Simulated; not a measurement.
# BiCl3 monolayer in a perpendicular field, part 2 of 2

Wanted: the out-of-plane response of the BiCl3 monolayer. A positive field points along +c.

Plane-wave DFT, PBE-D3(BJ), built-in PAW.

So far. Step 2 (Relaxing the slab): The lattice constant a goes from 6.191 to 6.980 Å.

## (3) Atoms held, field 0

A sawtooth potential applies the field, turning back in the middle of the vacuum. With the dipole correction the typed value is the field outside the slab. The induced dipole is small, so the SCF threshold is tight.

The cell differs from the one that the last finished run ended in (c 36.623 → 21.115 Å).

The input, input.yaml:

```yaml
crystal:
  lattice:
    - [6.9795195105, 0.0, 0.0]
    - [-3.4897597552, 6.0444412023, 0.0]
    - [0.0, 0.0, 21.1147913717]
  atoms:
    - { symbol: Cl, position: [0.6456708278, 0.0, 0.4262414836] }
    - { symbol: Cl, position: [0.0, 0.6456708278, 0.4262414836] }
    - { symbol: Cl, position: [0.3543291722, 0.3543291722, 0.4262414836] }
    - { symbol: Bi, position: [0.3333333333, 0.6666666667, 0.5] }
    - { symbol: Bi, position: [0.6666666667, 0.3333333333, 0.5] }
    - { symbol: Cl, position: [0.3543291722, 0.0, 0.5737585164] }
    - { symbol: Cl, position: [0.0, 0.3543291722, 0.5737585164] }
    - { symbol: Cl, position: [0.6456708278, 0.6456708278, 0.5737585164] }
kpoints:
  mp_grid: { grid: [12, 12, 1] }
  band_path:
    path: [[0, 0, 0], [0.5, 0, 0], [0.33333333, 0.33333333, 0], [0, 0, 0]]
    npoints: 16
hamiltonian:
  xc: pbe
  dispersion: d3bj
scf:
  occupations: { method: fermi_dirac, width: 0.02585 }
  convergence: { dr2_threshold: 1.0e-10 }
efield:
  axis: 3
  dipole_correction: true
  ramp_position: 0.97
  ramp_width: 0.06
  amplitude: 0
output:
  dos: { projected: true, e_range: [-6, 5] }
  write_potential: true
  write_density: true
  volumetric_format: npy
  elf: true
```

Run with:

```sh
> dft run input.yaml --threads 2 --pin off --max-ram 3072MiB --backend cpu --events-out ev --progress --plain --runs-dir out
```

Numbers of over 12 decimals in the logs are rounded to 6 here.

The log of the run:

```text
[...]
Crystal: 8 atoms, lattice volume = 890.776 Å³
Basis set: ecut = 420 eV, 17381 PW (Γ)
Bands: 44, of which v1, the nominal top of the filled ones, is band 36 counted from 1 (35 counted from 0)
Symmetry: 6 space group operations
k-points: 19 of 144 (time reversal used)
[...]
SCF iter   1: F=—  HF=-31279.191703 eV  |F-HF|=—  |Δ(HF+E_count)|=         —  Δρ=4.05e-4  dr2=2.07e-3  ethr=1.77e-3  p=0.000 e·Å  D=1.41e-14 V/Å  ΔV_dip=-0.00 eV  dr2_dipole=4.73e-11  V_vac-E_F(+/−)=6.00/6.00 eV  ⟨swp⟩=16.1  Hψ=5017  notcnv=0
efield: sawtooth ramp at fractional position 0.9700 (set: `efield.ramp_position`, or a place that a band, a saddle search or an elastic batch's reference lends), width 0.0600; the density the first Hamiltonian is built on has a dipole p = 0.000 e·Å; the dipole correction subtracts the counter field D = 1.41e-14 V/Å, which shifts the + side's vacuum level by -0.00 eV against the − side's; the planar-averaged density in the ramp window peaks in size at 1.1e-6 e/Å³
[...]
SCF iter   2: F=—  HF=-31279.200068 eV  |F-HF|=—  |Δ(HF+E_count)|=   8.36e-3  Δρ=2.22e-4  dr2=7.04e-4  ethr=2.87e-6  p=0.000 e·Å  D=1.73e-6 V/Å  ΔV_dip=-0.00 eV  dr2_dipole=8.71e-12  V_vac-E_F(+/−)=6.01/6.01 eV  ⟨swp⟩=3.0  Hψ=2065  notcnv=0  defer=38
[...]
SCF iter   9: F=-31279.201522 eV  HF=-31279.201522 eV  |F-HF|=0.00e0  |Δ(HF+E_count)|=  1.38e-10  Δρ=5.44e-8  dr2=2.93e-11  ethr=1.00e-12  p=0.000 e·Å  D=8.49e-8 V/Å  ΔV_dip=-0.00 eV  dr2_dipole=1.29e-12  V_vac-E_F(+/−)=6.01/6.01 eV  ⟨swp⟩=14.3  Hψ=3147  notcnv=0
SCF 1 converged in 9 iterations: F = -31279.201522 eV  dr2 = 2.93e-11
[...]
NSCF: frozen V_eff on 49 k-points
efield: sawtooth ramp at fractional position 0.9700 (kept from the solve that this one continues, or follows in the run), width 0.0600; the density the first Hamiltonian is built on has a dipole p = 0.000 e·Å; the dipole correction subtracts the counter field D = 8.49e-8 V/Å, which shifts the + side's vacuum level by -0.00 eV against the − side's; the planar-averaged density in the ramp window peaks in size at 9.3e-7 e/Å³
[...]
SCF converged after 9 iterations
Free energy (F): -31279.201522 eV
[...]
Internal energy: -31279.201522 eV  (E = F + TS)
E sigma→0 (E₀):  -31279.201522 eV
Fermi energy:    -3.271321 eV
Dipole field:    D = -0.000001 V/Å  (p = -0.000003 e·Å, saw-weighted, corrected)
Work function:   Φ+ = 6.0121 eV   Φ− = 6.0121 eV
Levels:          The Fermi level and band energies are counted from a zero that moves with the ramp; work functions are not
[...]
--- Band table (eV; the first three rows and the last of 19) ---
  k-point 0: bands = [... 32 lower, -5.6517, -5.6517, -5.2017, -5.0342, -1.6110, -0.6744, -0.6744, -0.2763, ... 4 higher]
  k-point 1: bands = [... 32 lower, -5.6533, -5.6521, -5.1730, -5.0319, -1.5721, -0.6850, -0.6754, -0.2868, ... 4 higher]
  k-point 2: bands = [... 32 lower, -5.6655, -5.6563, -5.1182, -5.0289, -1.4723, -0.7052, -0.6813, -0.3118, ... 4 higher]
  k-point 18: bands = [... 32 lower, -5.6467, -5.6467, -5.0957, -5.0957, -1.1230, -1.1230, -0.6446, -0.2916, ... 4 higher]
```

Elapsed: 36 s, on 2 threads of Intel Xeon 6975P-C (Granite Rapids), shared host; peak memory 1.7 GiB; 71 s of CPU time.

Reading the cycles: dr2 is the Hartree energy of the density residual (eV), the measure of convergence; HF is the Harris–Foulkes estimate of the energy, which meets the free energy F at convergence.

Numbers from this step:

| Item | Value |
| --- | --- |
| dipole along the normal | -3.14e-6 e·Å |
| gap along the path | 3.418 eV |
| smallest direct gap along the path | 3.423 eV |
| ionisation energy, upper face | 7.770 eV |
| electron affinity, upper face | 4.352 eV |
| gap, the smaller of path and mesh | 3.418 eV |

Running mean over a fixed 2.8 Å (it still follows the layers) of the planar mean; the ramp of the sawtooth is left out. The electron's electrostatic potential energy less the Fermi level by z:

z (Å), electron's electrostatic potential energy less the Fermi level (eV) and a bar from the least value:
```
      3.0       6.01 ##############################
      3.5       6.01 ##############################
      4.0       6.01 ##############################
      4.5       6.01 ##############################
      5.0       6.01 ##############################
      5.5       6.01 ##############################
      6.0       6.00 ##############################
      6.5       5.93 ##############################
      7.0       5.55 #############################
      7.5       4.28 #########################
      8.0       2.60 ####################
      8.5       1.19 ###############
      9.0      -0.71 #########
      9.5      -2.88 ###
     10.0      -3.80 
     10.5      -3.74 
     11.0      -3.81 
     11.5      -3.25 ##
     12.0      -1.24 ########
     12.5       0.82 ##############
     13.0       2.25 ##################
     13.5       3.89 ########################
     14.0       5.34 ############################
     14.5       5.89 ##############################
     15.0       5.99 ##############################
     15.5       6.01 ##############################
     16.0       6.01 ##############################
     16.5       6.01 ##############################
     17.0       6.01 ##############################
     17.5       6.01 ##############################
     18.0       6.01 ##############################
```

The density of states has structure finer than the step of the table below, so its rows give means over 0.25 eV, whole bins alone (the curve runs from -6 to 3.65 eV). Peaks (eV: height): -2.990: 41.1, -2.830: 58.5, -2.610: 46.5, -2.390: 104, -1.810: 52.9, 2.570: 36.0, 2.960: 47.4.

Table of density of states by energy, zero at the Fermi level of the run, which the smearing sets inside the gap; means over each step:

```tsv
energy (eV)	density of states (states/eV a cell)
-5.25	0
-5.00	11.8
-4.75	9.46
-4.50	5.91
-4.25	9.01
-4.00	5.48
-3.75	5.99
-3.50	1.55
-3.25	3.12
-3.00	19.7
-2.75	23.5
-2.50	26.7
-2.25	3.13
-2.00	0.435
-1.75	10.2
-1.50	0
-1.25	0
-1.00	0
-0.75	0
-0.50	0
-0.25	0
0.00	0
0.25	0
0.50	0
0.75	0
1.00	0
1.25	0
1.50	0
1.75	1.40
2.00	6.12
2.25	3.21
2.50	10.6
2.75	1.92
3.00	15.7
3.25	5.16
3.50	4.32
```

Projected DOS per atom over height of the atomic layer and energy from the Fermi level. Layers: Cl3 Bi2 Cl3 from below.

Values in states/eV, 22 rows by 3 columns, each cell a mean:
```
0.24 1.33 0.24
0.47 2.86 0.47
0.42 2.74 0.42
0.20 1.63 0.20
0.04 0.29 0.04
0.00 0.00 0.00
0.00 0.00 0.00
0.00 0.00 0.00
0.00 0.00 0.00
0.00 0.00 0.00
0.00 0.00 0.00
0.00 0.00 0.00
1.32 0.59 1.32
2.17 0.03 2.17
3.62 0.05 3.62
1.73 0.03 1.73
0.52 0.31 0.52
0.77 0.64 0.77
0.95 0.96 0.95
1.15 1.46 1.15
0.00 0.00 0.00
0.00 0.00 0.00
```
Columns: height of the atomic layer (Å) from 9 to 12.1; rows upwards: energy from the Fermi level (eV) from -5.96 to 3.58.

Electronic bands along the path, in eV, zero at the Fermi level of the run, which the smearing sets inside the gap:

```tsv
point	band 33	band 34	band 35	band 36	band 37	band 38	band 39	band 40
Γ	-2.38	-2.38	-1.93	-1.76	1.66	2.60	2.60	3.00
halfway	-2.42	-2.39	-1.81	-1.76	1.92	2.56	2.56	2.95
M	-2.42	-2.37	-1.83	-1.76	2.14	2.36	2.62	2.86
halfway	-2.41	-2.37	-1.83	-1.79	2.11	2.28	2.63	2.93
K	-2.38	-2.38	-1.82	-1.82	2.15	2.15	2.63	2.98
halfway	-2.40	-2.39	-1.80	-1.77	1.95	2.53	2.58	2.94
Γ	-2.38	-2.38	-1.93	-1.76	1.66	2.60	2.60	3.00
```

Electrostatic potential energy in the ca plane at fractional y = 0.333, with atoms of Cl and Bi within 0.2 Å of it. With pseudopotentials it is smooth inside the atoms' cores, unlike the true potential.

Ten even steps from '0' (-48 eV) to '9' (3 eV), each cell a mean:
```
99999999999999999999999999710027999999999999
99999999999999999999999998852258999999999999
99999999999999999999998878887789999999999999
99999999999999999999987544688999999999999999
99999999999999999999975100378999999999999999
99999999999999999999872000058999999999999999
99999999999999999999872000058999999999999999
99999999999999999999874000268999999999999999
99999999999999999999987534689999999999999999
99999999999999999998788877889999999999999999
99999999999999999974247888999999999999999999
99999999999999999950005899999999999999999999
99999999999999999840004899999999999999999999
99999999999999999962026999999999999999999999
99999999999999999987678999999999999999999999
99999999999999999999999999999999999999999999
99999999999999999999999999987789999999999999
99999999999999999999999999841158999999999999
99999999999999999999999999710017999999999999
```
Columns run along c (16.0 Å, from fractional 0.08 to 0.84 of the cell; values clipped at the 3rd and 97th percentile), rows up along a (7.0 Å). Atoms in or near the plane, at fractional coordinates: Cl at (0.43, 0.35), Bi at (0.50, 0.67), Cl at (0.57, 0.00).

Valence density in the ca plane at fractional y = 0.333, with atoms of Cl and Bi within 0.2 Å of it. It is the smooth field of the valence electrons, not physical close to the nuclei.

Ten steps, logarithmic in the rise over the least value, from '0' (0.0 e/Å³) to '9' (7.1 e/Å³), each cell a mean:
```
00000000000000000000000013566664200000000000
00000000000000000000000112466653100000000000
00000000000000000000011233345432100000000000
00000000000000000000123455433221000000000000
00000000000000000000125788632100000000000000
00000000000000000000136999742100000000000000
00000000000000000000136999842100000000000000
00000000000000000001135788632100000000000000
00000000000000000012234565421000000000000000
00000000000000000134444333211000000000000000
00000000000000001246665321100000000000000000
00000000000000001366666321000000000000000000
00000000000000001366566310000000000000000000
00000000000000001356665310000000000000000000
00000000000000000235553210011100000000000000
00000000000000000012322101122221000000000000
00000000000000000001110001345542100000000000
00000000000000000000000012466653100000000000
00000000000000000000000012565564200000000000
```
Columns run along c (16.0 Å, from fractional 0.08 to 0.84 of the cell), rows up along a (7.0 Å). Atoms in or near the plane, at fractional coordinates: Cl at (0.43, 0.35), Bi at (0.50, 0.67), Cl at (0.57, 0.00).

ELF in the ca plane at fractional y = 0.333, with atoms of Cl and Bi within 0.2 Å of it. It is the smooth field of the valence electrons, not physical close to the nuclei.

Values, 10 rows by 16 columns, each cell a mean:
```
0.00 0.00 0.00 0.00 0.00 0.00 0.01 0.02 0.06 0.62 0.74 0.79 0.23 0.01 0.00 0.00
0.00 0.00 0.00 0.00 0.00 0.00 0.01 0.06 0.25 0.35 0.66 0.53 0.10 0.00 0.00 0.00
0.00 0.00 0.00 0.00 0.00 0.00 0.01 0.14 0.35 0.34 0.17 0.06 0.01 0.00 0.00 0.00
0.00 0.00 0.00 0.00 0.00 0.00 0.01 0.17 0.30 0.31 0.15 0.01 0.00 0.00 0.00 0.00
0.00 0.00 0.00 0.00 0.00 0.05 0.33 0.42 0.35 0.35 0.08 0.01 0.00 0.00 0.00 0.00
0.00 0.00 0.00 0.00 0.01 0.20 0.74 0.81 0.49 0.09 0.03 0.01 0.00 0.00 0.00 0.00
0.00 0.00 0.00 0.00 0.01 0.26 0.82 0.64 0.68 0.05 0.01 0.00 0.00 0.00 0.00 0.00
0.00 0.00 0.00 0.00 0.01 0.17 0.70 0.84 0.53 0.06 0.17 0.08 0.01 0.00 0.00 0.00
0.00 0.00 0.00 0.00 0.00 0.03 0.25 0.42 0.13 0.39 0.78 0.56 0.10 0.00 0.00 0.00
0.00 0.00 0.00 0.00 0.00 0.00 0.01 0.02 0.05 0.68 0.73 0.79 0.23 0.01 0.00 0.00
```
Columns run along c (16.0 Å, from fractional 0.08 to 0.84 of the cell), rows up along a (7.0 Å). Atoms in or near the plane, at fractional coordinates: Cl at (0.43, 0.35), Bi at (0.50, 0.67), Cl at (0.57, 0.00).

The gap is 3.42 eV, with the valence edge 7.77 eV and the conduction edge 4.35 eV under the upper vacuum level. Spin-orbit coupling, left out in this run, matters for the bands of elements this heavy.

## (4) Atoms held, field 0.1 V/Å

input.yaml: that of step 3 with these lines changed.

```diff
@@ -30,5 +30,4 @@
   ramp_width: 0.06
-  amplitude: 0
+  amplitude: 0.1
 output:
-  dos: { projected: true, e_range: [-6, 5] }
   write_potential: true
@@ -36,2 +35 @@
   volumetric_format: npy
-  elf: true
```

The log of the run:

```text
[...]
Crystal: 8 atoms, lattice volume = 890.776 Å³
Basis set: ecut = 420 eV, 17381 PW (Γ)
Bands: 44, of which v1, the nominal top of the filled ones, is band 36 counted from 1 (35 counted from 0)
Symmetry: 6 space group operations
k-points: 19 of 144 (time reversal used)
[...]
k-point 0: bands = [... 32 lower, -5.6479, -5.6479, -5.2017, -5.0344, -1.6113, -0.6747, -0.6747, -0.2766, ... 4 higher]
  k-point 1: bands = [... 32 lower, -5.6510, -5.6487, -5.1730, -5.0321, -1.5724, -0.6853, -0.6757, -0.2871, ... 4 higher]
  k-point 2: bands = [... 32 lower, -5.6637, -5.6542, -5.1182, -5.0292, -1.4726, -0.7056, -0.6816, -0.3122, ... 4 higher]
  k-point 18: bands = [... 32 lower, -5.6451, -5.6451, -5.0958, -5.0958, -1.1234, -1.1234, -0.6451, -0.2918, ... 4 higher]
[key lines of the parts left out:]
SCF converged after 11 iterations
Free energy (F): -31279.206447 eV
Fermi energy:    -3.271573 eV
Dipole field:    D = 0.020010 V/Å  (p = 0.098502 e·Å, saw-weighted, corrected)
```

Wall time 37 s (2 threads); peak memory 1.4 GiB; 74 s of CPU time.

The dipole is 0.0985 e·Å, and the gap 3.418 eV.

## (5) Atoms held, field -0.1 V/Å

input.yaml: that of step 4 with these lines changed.

```diff
@@ -30,3 +30,3 @@
   ramp_width: 0.06
-  amplitude: 0.1
+  amplitude: -0.1
 output:
```

The log of the run:

```text
[...]
Crystal: 8 atoms, lattice volume = 890.776 Å³
Basis set: ecut = 420 eV, 17381 PW (Γ)
Bands: 44, of which v1, the nominal top of the filled ones, is band 36 counted from 1 (35 counted from 0)
Symmetry: 6 space group operations
k-points: 19 of 144 (time reversal used)
[...]
k-point 0: bands = [... 32 lower, -5.6479, -5.6479, -5.2017, -5.0344, -1.6113, -0.6747, -0.6747, -0.2766, ... 4 higher]
  k-point 1: bands = [... 32 lower, -5.6510, -5.6487, -5.1730, -5.0321, -1.5724, -0.6853, -0.6757, -0.2871, ... 4 higher]
  k-point 2: bands = [... 32 lower, -5.6637, -5.6542, -5.1182, -5.0292, -1.4726, -0.7056, -0.6816, -0.3122, ... 4 higher]
  k-point 18: bands = [... 32 lower, -5.6451, -5.6451, -5.0958, -5.0958, -1.1234, -1.1234, -0.6451, -0.2918, ... 4 higher]
[key lines of the parts left out:]
SCF converged after 11 iterations
Free energy (F): -31279.206447 eV
Fermi energy:    -3.271573 eV
Dipole field:    D = -0.020010 V/Å  (p = -0.098502 e·Å, saw-weighted, corrected)
```

Run time: 38 s. Hardware: 2 threads; peak memory 1.4 GiB; 75 s of CPU time.

The dipole is -0.0985 e·Å, and the gap 3.418 eV.

## (6) Response, atoms held

This step: plane-wave DFT, PBE-D3(BJ), built-in PAW; response to a field along the normal, atoms held.

The dipoles give the slope, and the difference of two potentials shows where the field is screened.

This step gave:

| Item | Value |
| --- | --- |
| equivalent conductor thickness p/(ε₀AE) | 4.225 Å |
| distance between the outer atoms | 3.115 Å |

Table of dipole of the cell by applied field:

```tsv
applied field (V/Å)	dipole of the cell (e·Å)
-0.1000	-0.0985
0.0000	-3.1e-6
0.1000	0.0985
```

Local field over the applied field, running mean. From the potentials at -0.1 and 0.1 V/Å; running mean over 2.5 Å. Table of local field over applied field by z:

z (Å), local field over applied field and a bar from the least value:
```
      4.5      1.000 ##############################
      5.0      0.999 ##############################
      5.5      0.996 ##############################
      6.0      0.987 ##############################
      6.5      0.958 #############################
      7.0      0.887 ##########################
      7.5      0.762 ######################
      8.0      0.604 ################
      8.5      0.440 ##########
      9.0      0.298 #####
      9.5      0.205 ##
     10.0      0.163 
     10.5      0.149 
     11.0      0.157 
     11.5      0.192 ##
     12.0      0.271 ####
     12.5      0.404 #########
     13.0      0.566 ###############
     13.5      0.728 ####################
     14.0      0.863 #########################
     14.5      0.947 ############################
     15.0      0.982 #############################
     15.5      0.995 ##############################
     16.0      0.999 ##############################
     16.5      1.000 ##############################
     17.0      1.000 ##############################
```

Electrons, planar mean, per unit field. Induced electron density against z:

```tsv
z (Å)	induced electron density (e/Å³ per V/Å)
4.5	9.4e-7
5.0	3.7e-6
5.5	1.4e-5
6.0	5.2e-5
6.5	1.8e-4
7.0	5.7e-4
7.5	0.00158
8.0	0.00313
8.5	0.00267
9.0	0.00119
9.5	3.1e-4
10.0	-5.7e-4
10.5	-1.3e-4
11.0	6.2e-4
11.5	-4.2e-5
12.0	-9.1e-4
12.5	-0.00227
13.0	-0.00333
13.5	-0.00193
14.0	-7.4e-4
14.5	-2.4e-4
15.0	-7.0e-5
15.5	-1.9e-5
16.0	-5.0e-6
16.5	-1.3e-6
17.0	-3.2e-7
```

The smaller of the gaps on the path and on the k-mesh, counted as 0 under 0.03 eV; in a wide-gap layer a fall can come from a state in the tilted vacuum. The gap stays at 3.42 eV for applied field from -0.1 to 0.1 V/Å.

By hand: between -0.1 and 0.1 V/Å the dipole changes by 0.1970 e·Å, a slope of 0.9850 e·Å²/V. A perfect conductor of thickness t has p = ε₀AEt, so t = 180.95 × 0.9850 / 42.187 = 4.22 Å (e/ε₀ = 180.95 V·Å, A in Å²).

The induced dipole is that of a conductor 4.22 Å thick.

## (7) What came out

| Item | Value |
| --- | --- |
| gap without field | 3.42 eV |
| ionisation energy, upper face | 7.77 eV |
| electron affinity, upper face | 4.35 eV |
| equivalent conductor thickness, atoms held | 4.22 Å |

**Reading.** The induced dipole equals that of a perfect conductor 4.22 Å thick, while the outer atoms lie 3.11 Å apart; an out-of-plane ε follows only once a thickness t is chosen, by 1 − 1/ε = 4.22 Å / t. The gap stays within 0.01 eV of 3.42 eV over the fields run, up to 0.1 V/Å in size. Semilocal functionals give gaps that are too small, and excitons are not included. Spin-orbit coupling is left out, which matters for the bands of elements this heavy.

[Logs are printed without paths, hosts, clocks, repeated set-up lines and the standing remarks that a program may print on its own settings, such as how far it seeks lower states.]

[Hosts, paths, dates, database ids (printed as entryN), source tags and the programs' standing remarks are cut or masked in the printed files.]

[Maps of the electrostatic potential energy from the program leave out the sawtooth potential of an applied field or a dipole correction, so their vacuum need not be flat; planar profiles and work functions include it.]

[The density of states shown here was stored with 400 of the rows of the run's finer table, so its peaks can read low, often by over a quarter, or be missed, and its means over a window can be off by a tenth or more.]
